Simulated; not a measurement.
# GaSb (model cell, started as layered BN type): vibrational entropy S against temperature, fitted and tested on a withheld row

System: GaSb (model cell, started as layered BN type), 2 Ga and 2 Sb in the cell, space group P6_3/mmc. Cell as run: a = 4.716, b = 4.716, c = 5.766 Å, angles 90.0, 90.0, 120.0°, 4 atoms. From the study “GaSb (model cell, started as layered BN type): from the cell to its phonons”.

Method: DFT PBEsol, scalar-relativistic, plane waves, PAW; PAW set soft_1. Settings shared by all rows: cutoff 420 eV, 12×12×6 k-mesh, 3×3×2 q-mesh, Methfessel-Paxton occupations, smearing width 0.2 eV, PAW set soft 1. The program's warnings: phonon interpolation lacks quadrupole term. Spin-orbit coupling is left out, which can matter for the heavy elements here. The starting cell was built on a prototype and not taken from a measurement, so the phase need not exist. These are harmonic frequencies at zero temperature: anharmonic shifts, linewidths and thermal expansion are left out.

Harmonic thermodynamic functions per atom, from the density of states. Interpolated from a 3×3×2 q mesh.

Computed values, one withheld:

| temperature (K) | vibrational entropy S (J/mol-atom/K) |
| --- | --- |
| 0 | 0.00 |
| 50 | 11.72 |
| 100 | 23.80 |
| 200 | 39.28 |
| 300 | 49.03 |
| 400 | ? |
| 500 | 61.57 |
| 600 | 66.09 |
| 700 | 69.91 |
| 800 | 73.23 |
| 900 | 76.16 |
| 1000 | 78.78 |

**Question.** What vibrational entropy S should the row at temperature = 400 K hold? Fit a suitable law to the other rows.

**Law.** At high temperature the harmonic entropy is S = 3R [ln(T/θ₀) + 1] + b/T², with kθ₀ the geometric mean of ħω, so S − 3R ln T is a straight line in 1/T² (3R = 24.943 J/(mol K), T in K). Only rows from 300 K up are used. In symbols, S − 3R ln T = c0 + c1 (10⁴/T²), with vibrational entropy S in J/mol-atom/K.

**Fit.** Least squares on 7 rows: the means are 0.0338953 for 10⁴/T² and -93.4568 for S − 3R ln T; the sums about the means are Sxx = 0.00758787 and Sxy = 0.0210564. So c1 = Sxy/Sxx = 2.775 and c0 = -93.4568 − c1 × 0.0338953 = -93.5508.

| temperature (K) | 10⁴/T² | S − 3R ln T | computed | fit | computed − fit |
| --- | --- | --- | --- | --- | --- |
| 300 | 0.11111 | -93.2417 | 49.03 | 49.029 | 0.001 |
| 500 | 0.04 | -93.4435 | 61.57 | 61.574 | -0.004 |
| 600 | 0.027778 | -93.4712 | 66.09 | 66.087 | 0.003 |
| 700 | 0.020408 | -93.4962 | 69.91 | 69.912 | -0.002 |
| 800 | 0.015625 | -93.5069 | 73.23 | 73.230 | 0.000 |
| 900 | 0.012346 | -93.5149 | 76.16 | 76.158 | 0.002 |
| 1000 | 0.01 | -93.5229 | 78.78 | 78.780 | 0.000 |

The intercept is 3R (1 − ln θ₀), so θ₀ = exp(1 − c0/3R) = 116 K, or 80.4 cm⁻¹.

**Prediction.** At temperature = 400 K, 10⁴/T² = 0.0625, the fit gives S − 3R ln T = -93.3774, so the law predicts 56.070 J/mol-atom/K. The computed value is 56.07 J/mol-atom/K, within one unit of its last digit of the prediction. The row lies between fitted rows, so this is an interpolation.

Cost of the run (DFPT phonons, PBEsol, GaSb, 4 atoms, k-mesh 12×12×6, cutoff 420 eV, q-mesh 3×3×2): 15 min of wall time on 4 threads of Arm Neoverse V2, shared host.

[Hosts, paths, dates, database ids (printed as entryN), source tags and the programs' standing remarks are cut or masked in the printed files.]
